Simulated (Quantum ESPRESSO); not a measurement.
# ordered Ga(1-x)Al(x)N in the cubic cell, stepped through the share x of Al, part 2 of 7

Wanted: a table for ordered Ga(1-x)Al(x)N in the cubic cell against the share x of Al, and what can be fitted to it.

Quantum ESPRESSO 7.5; plane-wave DFT, PBE, GBRV ultrasoft pseudopotentials.

So far. Step 2 (Variable-cell relaxation, 0):  The last row is no step: it is a fresh SCF in the final cell with a new plane-wave basis, +0 meV from the row before.

**3. SCF with pw.x, 0**

The self-consistent run of this member.

File m0.scf.in:

```
&control
  prefix = 'm0.scf'
  outdir = './out'
  pseudo_dir = './pseudo'
  calculation = 'scf'
  tprnfor = .true.
/
&system
  ibrav = 0
  nat = 8
  ntyp = 2
  ecutwfc = 40
  ecutrho = 200
  occupations = 'fixed'
  nbnd = 52
/
&electrons
  conv_thr = 1e-09
  mixing_beta = 0.6
  electron_maxstep = 120
/
ATOMIC_SPECIES
  Ga  69.7230  ga_pbe_v1.4.uspp.F.UPF
  N   14.0070  n_pbe_v1.2.uspp.F.UPF
CELL_PARAMETERS angstrom
  4.54870773900000 0.00000000000000 0.00000000000000
  0.00000000000000 4.54870773900000 0.00000000000000
  0.00000000000000 0.00000000000000 4.54870773900000
ATOMIC_POSITIONS crystal
  Ga  0.000000000000 0.000000000000 0.000000000000
  Ga  0.500000000000 0.500000000000 0.000000000000
  Ga  0.500000000000 0.000000000000 0.500000000000
  Ga  0.000000000000 0.500000000000 0.500000000000
  N   0.249999999300 0.249999999300 0.249999999300
  N   0.750000000700 0.750000000700 0.249999999300
  N   0.750000000700 0.249999999300 0.750000000700
  N   0.249999999300 0.750000000700 0.750000000700
K_POINTS automatic
  6 6 6 0 0 0
```

The run is started by

```console
$ OMP_NUM_THREADS=1 mpirun -n 4 pw.x -nk 4 -in m0.scf.in > m0.scf.out
```

The program printed:

```text
[banner, memory and clock lines left out]
Program PWSCF v.7.5 starts
[citation notice left out]

[...]
Message from routine setup:
[...]
bravais-lattice index     =            0
     lattice parameter (alat)  =       8.5958  a.u.
     unit-cell volume          =     635.1272 (a.u.)^3
     number of atoms/cell      =            8
     number of atomic types    =            2
     number of electrons       =        96.00
     number of Kohn-Sham states=           52
     kinetic-energy cutoff     =      40.0000  Ry
     charge density cutoff     =     200.0000  Ry
     scf convergence threshold =      1.0E-09
     mixing beta               =       0.6000
     number of iterations used =            8  plain     mixing
     Exchange-correlation= SLA  PW   PBE  PBE
                           (   1   4   3   4   0   0   0)

[...]
PseudoPot. # 1 for Ga read from file:
     ./pseudo/ga_pbe_v1.4.uspp.F.UPF
     Pseudo is Ultrasoft + core correction, Zval = 19.0
     Generated by new atomic code, or converted to UPF format
     Using radial grid of  871 points,  6 beta functions with:
                l(1) =   0
                l(2) =   0
                l(3) =   1
                l(4) =   1
                l(5) =   2
                l(6) =   2
     Q(r) pseudized with  8 coefficients,  rinner =    1.250   1.250   1.250
                                                       1.250   1.250

     PseudoPot. # 2 for N  read from file:
     ./pseudo/n_pbe_v1.2.uspp.F.UPF
     Pseudo is Ultrasoft + core correction, Zval =  5.0
     Generated by new atomic code, or converted to UPF format
     Using radial grid of  729 points,  4 beta functions with:
                l(1) =   0
                l(2) =   0
                l(3) =   1
                l(4) =   1
     Q(r) pseudized with  8 coefficients,  rinner =    0.900   0.900   0.900

     atomic species   valence    mass     pseudopotential
     Ga               19.00    69.72300     Ga( 1.00)
     N                 5.00    14.00700     N ( 1.00)

     24 Sym. Ops. (no inversion) found

[...]
number of k points=    20
[...]
Dense  grid:    30551 G-vectors     FFT dimensions: (  40,  40,  40)

     Smooth grid:    21823 G-vectors     FFT dimensions: (  36,  36,  36)

     Check: negative core charge=   -0.000002

     Initial potential from superposition of free atoms

     starting charge      92.0000, renormalised to      96.0000
     Starting wfcs are   64 randomized atomic wfcs

     per-process dynamical memory:    41.1 Mb

     Self-consistent Calculation

     iteration #  1     ecut=    40.00 Ry     beta= 0.60
     Davidson diagonalization with overlap
     ethr =  1.00E-02,  avg # of iterations =  2.5

     total energy              =   -1731.42988885 Ry
     estimated scf accuracy    <      20.16494050 Ry

     iteration #  2     ecut=    40.00 Ry     beta= 0.60
[...]
total energy              =   -1740.63247366 Ry
     estimated scf accuracy    <      11.50532530 Ry

     iteration #  3     ecut=    40.00 Ry     beta= 0.60
[...]
total energy              =   -1742.16493194 Ry
     estimated scf accuracy    <       0.51239319 Ry

     iteration #  4     ecut=    40.00 Ry     beta= 0.60
[...]
total energy              =   -1742.16436937 Ry
     estimated scf accuracy    <       0.08607489 Ry

     iteration #  5     ecut=    40.00 Ry     beta= 0.60
[...]
total energy              =   -1742.18897958 Ry
     estimated scf accuracy    <       0.00451341 Ry

     iteration #  6     ecut=    40.00 Ry     beta= 0.60
[...]
total energy              =   -1742.19003851 Ry
     estimated scf accuracy    <       0.00152565 Ry

[...]
iteration #  9     ecut=    40.00 Ry     beta= 0.60
[...]
total energy              =   -1742.19026586 Ry
     estimated scf accuracy    <       0.00000054 Ry

     iteration # 10     ecut=    40.00 Ry     beta= 0.60
[...]
total energy              =   -1742.19026604 Ry
     estimated scf accuracy    <       0.00000003 Ry

     iteration # 11     ecut=    40.00 Ry     beta= 0.60
[...]
total energy              =   -1742.19026604 Ry
     estimated scf accuracy    <       0.00000002 Ry

     iteration # 12     ecut=    40.00 Ry     beta= 0.60
[...]
End of self-consistent calculation

          k = 0.0000 0.0000 0.0000 (  2721 PWs)   bands (ev):

   -82.3223 -82.3223 -82.3223 -82.3211 -82.3211 -82.3211 -82.3211 -82.3211
   -82.3211 -82.3196 -82.3196 -82.3196  -5.3151  -4.3334  -4.3334  -4.3334
    -3.0094  -3.0094  -3.0094  -2.9267  -2.9267  -2.9267  -2.7288  -2.7288
    -2.7288  -2.7288  -2.7288  -2.7288  -2.7143  -2.7143  -2.6430  -2.6430
    -2.6430  -1.0409  -1.0409  -1.0409   4.3659   4.3659   4.3659   7.7755
     7.7755   7.7755   7.7755   7.7755   7.7755  10.3833  10.3833  10.3833
    11.9468  13.7377  13.7377  13.7377

          k = 0.0000 0.0000 0.1667 (  2705 PWs)   bands (ev):

   -82.3219 -82.3219 -82.3216 -82.3208 -82.3208 -82.3206 -82.3206 -82.3206
   -82.3206 -82.3205 -82.3204 -82.3204  -5.2173  -4.3585  -4.3325  -4.3325
    -2.9928  -2.9928  -2.9830  -2.9139  -2.9137  -2.9137  -2.7614  -2.7614
    -2.7498  -2.7498  -2.7274  -2.7274  -2.7213  -2.7096  -2.6524  -2.6524
    -2.6477  -1.3460  -0.9744  -0.9744   4.4495   4.4495   4.7853   7.5209
     7.5209   7.5438   7.5438   7.9227   7.9227   9.5219  10.1678  10.1678
    12.8369  13.9875  14.3169  14.3169

[...]
highest occupied, lowest unoccupied level (ev):    10.3833   11.9468

!    total energy              =   -1742.19026604 Ry
     estimated scf accuracy    <          2.7E-10 Ry

     The total energy is the sum of the following terms:
     one-electron contribution =   -1362.50857183 Ry
     hartree contribution      =     730.94002792 Ry
     xc contribution           =    -216.17469188 Ry
     ewald contribution        =    -894.44703025 Ry

     convergence has been achieved in  12 iterations

     Forces acting on atoms (cartesian axes, Ry/au):

     atom    1 type  1   force =     0.00000000    0.00000000    0.00000000
     atom    2 type  1   force =     0.00000000    0.00000000    0.00000000
     atom    3 type  1   force =     0.00000000    0.00000000    0.00000000
     atom    4 type  1   force =     0.00000000    0.00000000    0.00000000
     atom    5 type  2   force =     0.00000001    0.00000001    0.00000001
     atom    6 type  2   force =    -0.00000001   -0.00000001    0.00000001
     atom    7 type  2   force =    -0.00000001    0.00000001   -0.00000001
     atom    8 type  2   force =     0.00000001   -0.00000001   -0.00000001

     Total force =     0.000000     Total SCF correction =     0.000004
     SCF correction compared to forces is large: reduce conv_thr to get better values

[...]
```

Run time: 19 s. Hardware: 4 MPI ranks of Arm Neoverse V1, shared host; peak memory 0.4 GiB; 75 s of CPU time.

Numbers from this step:

```
free energy                          : -23703.7061 eV
conduction bottom, on the run's zero : 11.95 eV
gap by band count                    : 1.563 eV
```

(Part 2 of 7 ends here.)

[Logs are printed without paths, hosts, clocks, repeated set-up lines and the standing remarks that a program may print on its own settings, such as how far it seeks lower states.]

[Hosts, paths, dates, database ids (printed as entryN), source tags and the programs' standing remarks are cut or masked in the printed files.]

[Maps of the electrostatic potential energy from the unnamed code leave out the sawtooth potential of an applied field or a dipole correction, so their vacuum need not be flat; planar profiles and work functions include it.]
